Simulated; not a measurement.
# What other settings do to the phonons of SnTe2 (model cell, started as rutile), part 2 of 2

Which inputs matter for the phonons of SnTe2 (model cell, started as rutile), and which break the run?

DFT PBE, scalar-relativistic, plane waves, PAW.

So far, highest frequency on the path or at a solved wavevector (cm⁻¹): step 3 (the dispersion) 137.

The structure was built from a prototype and need not be the compound's stable phase.

### 4. Test: fixed occupations

The change under test: fixed occupations. Fixed occupations suit insulators. Against the base run the input also has a cap on SCF iterations.

input.yaml reads:

```yaml
crystal:
  lattice:
    - [7.0577214653, 0.0, 0.0]
    - [0.0, 7.0577214653, 0.0]
    - [0.0, 0.0, 4.4240602484]
  atoms:
    - { symbol: Sn, position: [0.0, 0.0, 0.0] }
    - { symbol: Sn, position: [0.5, 0.5, 0.5] }
    - { symbol: Te, position: [0.3020693096, 0.3020693096, 0.0] }
    - { symbol: Te, position: [0.6979306904, 0.6979306904, 0.0] }
    - { symbol: Te, position: [0.8020693096, 0.1979306904, 0.5] }
    - { symbol: Te, position: [0.1979306904, 0.8020693096, 0.5] }
kpoints:
  mp_grid: { grid: [6, 6, 8] }
hamiltonian:
  xc: pbe
scf:
  occupations: { method: fixed }
  max_iter: 70
output:
  eigenvalues: true
phonons:
  method: dfpt
  qmesh: [2, 2, 2]
  temperatures: { t_max: 1000, t_step: 50 }
  qpath:
    path:
      - [[0.0, 0.0, 0.0], [0.0, 0.5, 0.0], [0.5, 0.5, 0.0], [0.0, 0.0, 0.0], [0.0, 0.0, 0.5], [0.0, 0.5, 0.5], [0.5, 0.5, 0.5], [0.0, 0.0, 0.5]]
      - [[0.0, 0.5, 0.0], [0.0, 0.5, 0.5]]
      - [[0.5, 0.5, 0.0], [0.5, 0.5, 0.5]]
    npoints: 10
```

The run is started by

```bash
> dft run input.yaml --threads 4 --pin off --max-ram 14336MiB --backend cpu --events-out ev --progress --plain --runs-dir out
```

Numbers of over 12 decimals in the logs are rounded to 6 here.

The log of the run:

```text
Warning: phonons: the dynamical matrix that this run interpolates holds no multipole term above the dipole-dipole one, and a site of this crystal is no centre of inversion, so its interpolated transverse optical and acoustic branches and sound speeds can stay off near Gamma, and the density of states and the thermodynamics with them. What a run solves at a wave vector of phonons.qpoints, Gamma apart, where the deck admits one, is free of this, and under fd what a larger phonons.supercell samples
Engine: dft, aarch64-unknown-linux-gnu
Pseudopotentials: kind: paw
Pseudopotential: Sn, paw, valence charge 14, recommended cutoff 420 eV (normal), Sn.paw
Pseudopotential: Te, paw, valence charge 16, recommended cutoff 420 eV (normal), Te.paw
Functional definition: PBE
  parameter kappa = 0.804
  parameter beta = 0.066725
  exchange = pbe_x(kappa = kappa, mu = beta*pi^2/3)
  correlation = pbe_c(beta = beta)
Crystal: 6 atoms, lattice volume = 220.369 Å³
Basis set: ecut = 420 eV, 4307 PW (Γ), exchange–correlation on 96×96×60 points (8 copies of the dense FFT grid, shifted against one another)
Bands: 56, of which v1, the nominal top of the filled ones, is band 46 counted from 1 (45 counted from 0)
Symmetry: 16 space group operations
k-points: 50 of 288
Non-local potential: Sn, projectors of the file, l = 0: 2, l = 1: 2, l = 2: 2, l = 3: 2
Non-local potential: Te, projectors of the file, l = 0: 2, l = 1: 2, l = 2: 2, l = 3: 2
PAW form: soft (Blöchl's): semilocal exchange-correlation on the pseudo side does not see the compensation charge
PAW one-centre angular grid: Sn, 590 points (default); XC on 64 Gauss nodes
PAW one-centre angular grid: Te, 590 points (default); XC on 64 Gauss nodes
Initial density: superposition of atomic densities (neutral atoms: chi_scale 0, normalization atom), corrected by the library's trained network
Initial wavefunctions: pseudopotential atomic-orbital guess
Functional: x = pbe(κ = 0.804, μ = 0.219515), c = pbe(β = 0.066725)
SCF iter   1: F=—  HF=-39967.723138 eV  |F-HF|=—  |Δ(HF+E_count)|=         —  Δρ=2.15e-3  dr2=1.31e-2  ethr=1.77e-3  ⟨swp⟩=5.0  Hψ=9015  notcnv=0  defer=399
preconditioner: auto → Resta (q_TF=auto, 2.359 Å⁻¹)  ε∞=3.9  [insulator: Δε(μ)=0.002 eV  Ē_g=8.272 eV  n_scr=46 (ndim 8)  ℏωp=14.2 eV  f_vac=0.079  ε∞_Penn≈3.9]
SCF iter   2: F=—  HF=-39967.719307 eV  |F-HF|=—  |Δ(HF+E_count)|=   3.83e-3  Δρ=8.34e-4  dr2=1.16e-3  ethr=1.42e-5  ⟨swp⟩=4.0  Hψ=6375  notcnv=0  defer=400
SCF iter   3: F=—  HF=-39967.719796 eV  |F-HF|=—  |Δ(HF+E_count)|=   4.89e-4  Δρ=3.74e-4  dr2=1.90e-4  ethr=1.26e-6  ⟨swp⟩=3.0  Hψ=5020  notcnv=0  defer=400
SCF iter   4: F=—  HF=-39967.719962 eV  |F-HF|=—  |Δ(HF+E_count)|=   1.66e-4  Δρ=9.13e-5  dr2=1.70e-5  ethr=2.06e-7  ⟨swp⟩=2.0  Hψ=3420  notcnv=0  defer=397
SCF iter   5: F=—  HF=-39967.719983 eV  |F-HF|=—  |Δ(HF+E_count)|=   2.09e-5  Δρ=2.11e-5  dr2=1.59e-6  ethr=1.84e-8  ⟨swp⟩=2.0  Hψ=3420  notcnv=0  defer=308
SCF iter   6: F=—  HF=-39967.720016 eV  |F-HF|=—  |Δ(HF+E_count)|=   3.28e-5  Δρ=7.61e-6  dr2=1.91e-7  ethr=1.72e-9  ⟨swp⟩=2.0  Hψ=3920  notcnv=0  defer=260
SCF iter   7: F=—  HF=-39967.720016 eV  |F-HF|=—  |Δ(HF+E_count)|=   1.90e-7  Δρ=1.92e-6  dr2=1.39e-8  ethr=2.07e-10  ⟨swp⟩=2.0  Hψ=3920  notcnv=0  defer=260
SCF iter   8: F=—  HF=-39967.720016 eV  |F-HF|=—  |Δ(HF+E_count)|=   1.65e-8  Δρ=5.08e-7  dr2=8.07e-10  ethr=1.51e-11  ⟨swp⟩=2.3  Hψ=3930  notcnv=0  defer=261
SCF iter   9: F=—  HF=-39967.720016 eV  |F-HF|=—  |Δ(HF+E_count)|=  5.53e-10  Δρ=2.22e-7  dr2=1.09e-10  ethr=1.00e-12  ⟨swp⟩=2.0  Hψ=4920  notcnv=0  defer=261
SCF iter  10: F=-39967.720016 eV  HF=-39967.720016 eV  |F-HF|=0.00e0  |Δ(HF+E_count)|=  5.82e-11  Δρ=4.70e-8  dr2=7.28e-12  ethr=1.00e-12  ⟨swp⟩=15.7  Hψ=18847  notcnv=0
SCF 1 converged in 10 iterations: F = -39967.720016 eV  dr2 = 7.28e-12
[...]
k-points: 104 of 288 (irreducible under 2 space group operations, time reversal used)
[...]
eigensolver tolerance schedule: the retry pair's looser diagonalisation over-reported the residual by 116047.55 of it (diagonalisation noise at an unbounded share of the residual, at the tolerance the schedule requests for it); recorded, not acted on — ethr = c·dr2/N_el stays at c = 1.0e-1
[...]
SCF 2 converged in 4 iterations: F = -39967.720016 eV  dr2 = 6.24e-11
NSCF: frozen V_eff on 104 k-points
NSCF: frozen V_eff on 104 k-points
[...]
WARN: response: filled and empty bands overlap between k-points by at least 0.152420 eV. The response is that of the bands as a fill by count takes them. With its lowest levels filled, this crystal is a metal, whose carriers screen fields and displacements
DFPT response loops at Γ: preconditioner auto → none (the input reference at scf.mixing.eps_inf says where Resta's filter doesn't serve); β = 0.50; Broyden in place of MSR1
phonons: the run's symmetry doesn't show that the Born effective charges vanish, and it interpolates frequencies without the dipole-dipole term. In a polar insulator or semiconductor they then lack LO-TO splitting, and the branches near Gamma, sound speeds, density of states, thermodynamics and thermal conductivity can be off. Where the input admits it, phonons.dielectric: true or phonons.non_analytic_term supplies t [...]
NSCF: frozen V_eff on 50 k-points
NSCF: frozen V_eff on 100 k-points
DFPT response loops at q = (0, 0, 0) (fractional): mixed as the last ones told, above
```

Run time: 2.8 min. Hardware: 4 threads of Arm Neoverse V2, shared host; peak memory 3.8 GiB.

The run was cut off at the time limit after its SCF cycle had converged; no result of it is taken.

The program's message: “Warning: rende”

The fault put into the input: fixed occupations on a metal.

### 5. Outcome

| Property | Result |
| --- | --- |
| highest optical mode at the zone centre (no LO-TO term), base | 136 cm⁻¹ |
| lowest optical zone-centre mode, base | -55.5 cm⁻¹ |

**Reading.** With fixed occupations the run was stopped at its time limit after 165 s, which says nothing on the setting. The base run itself has imaginary modes: it ran to its end, but the structure is not a minimum. The q mesh stands for a supercell only 8.8 Å across, so branches between the solved wavevectors are rough. With no gap, or one that is small against the smearing, the frequencies hang on the k mesh and the smearing, most of all near Kohn anomalies. A semilocal functional can close a gap that the real compound would have, so the metallic treatment may be an artefact of the level. Spin-orbit coupling is left out, which can matter for the heavy elements here. A phonon run warned that its eigensolver left some bands unconverged in a pass. The starting cell was built on a prototype and not taken from a measurement, so the phase need not exist. These are harmonic frequencies at zero temperature: anharmonic shifts, linewidths and thermal expansion are left out.

[Logs are printed without paths, hosts, clocks, repeated set-up lines and the standing remarks that a program may print on its own settings, such as how far it seeks lower states.]

[Hosts, paths, dates, database ids (printed as entryN), source tags and the programs' standing remarks are cut or masked in the printed files.]
